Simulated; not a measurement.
Records of electronic-structure calculations.

```json
{"subject": "Is CaGePd in the AlB2 type a stable metal?", "lattice_ang": [[4.2985, 0.0, 0.0], [-2.1493, 3.7226, 0.0], [0.0, 0.0, 3.6179]], "atoms": [["Ca", 0.0, 0.0, 0.0], ["Ge", 0.3333, 0.6667, 0.5], ["Pd", 0.6667, 0.3333, 0.5]], "method": "DFT LDA, scalar-relativistic, plane waves, PAW; PAW set soft_1", "program": "unnamed code", "settings_of_one_run": "cutoff 420 eV, 6×6×6 k-mesh, Methfessel-Paxton occupations, smearing width 0.2 eV, 3×3×2 q-mesh, PAW set soft 1", "cost": "6 runs, 4.4 min in all on 4 threads of Arm Neoverse V1, shared host (the runs of this entry)", "notes": "The structure was built from a prototype and need not be the compound’s stable phase. The program’s warnings: phonon interpolation lacks quadrupole term and vibrations at or below zero. The structure is a hand-built model. The structure was built by hand as an ordered model, and its stability against other phases was not tested.", "results": {"phonon_run_of_the_rows_without_a_label_of_their_own": "LDA, q 3×3×2, k 6×6×6", "softest_mode_on_the_q_mesh": "-94.4 cm⁻¹ at q = (0.333, 0.333, 0.5)", "highest_frequency_solved_or_plainly_interpolated": "247 cm⁻¹"}}
```

[Logs are printed without paths, hosts, clocks, repeated set-up lines and the standing remarks that a program may print on its own settings, such as how far it seeks lower states.]

[Hosts, paths, dates, database ids (printed as entryN), source tags and the programs' standing remarks are cut or masked in the printed files.]
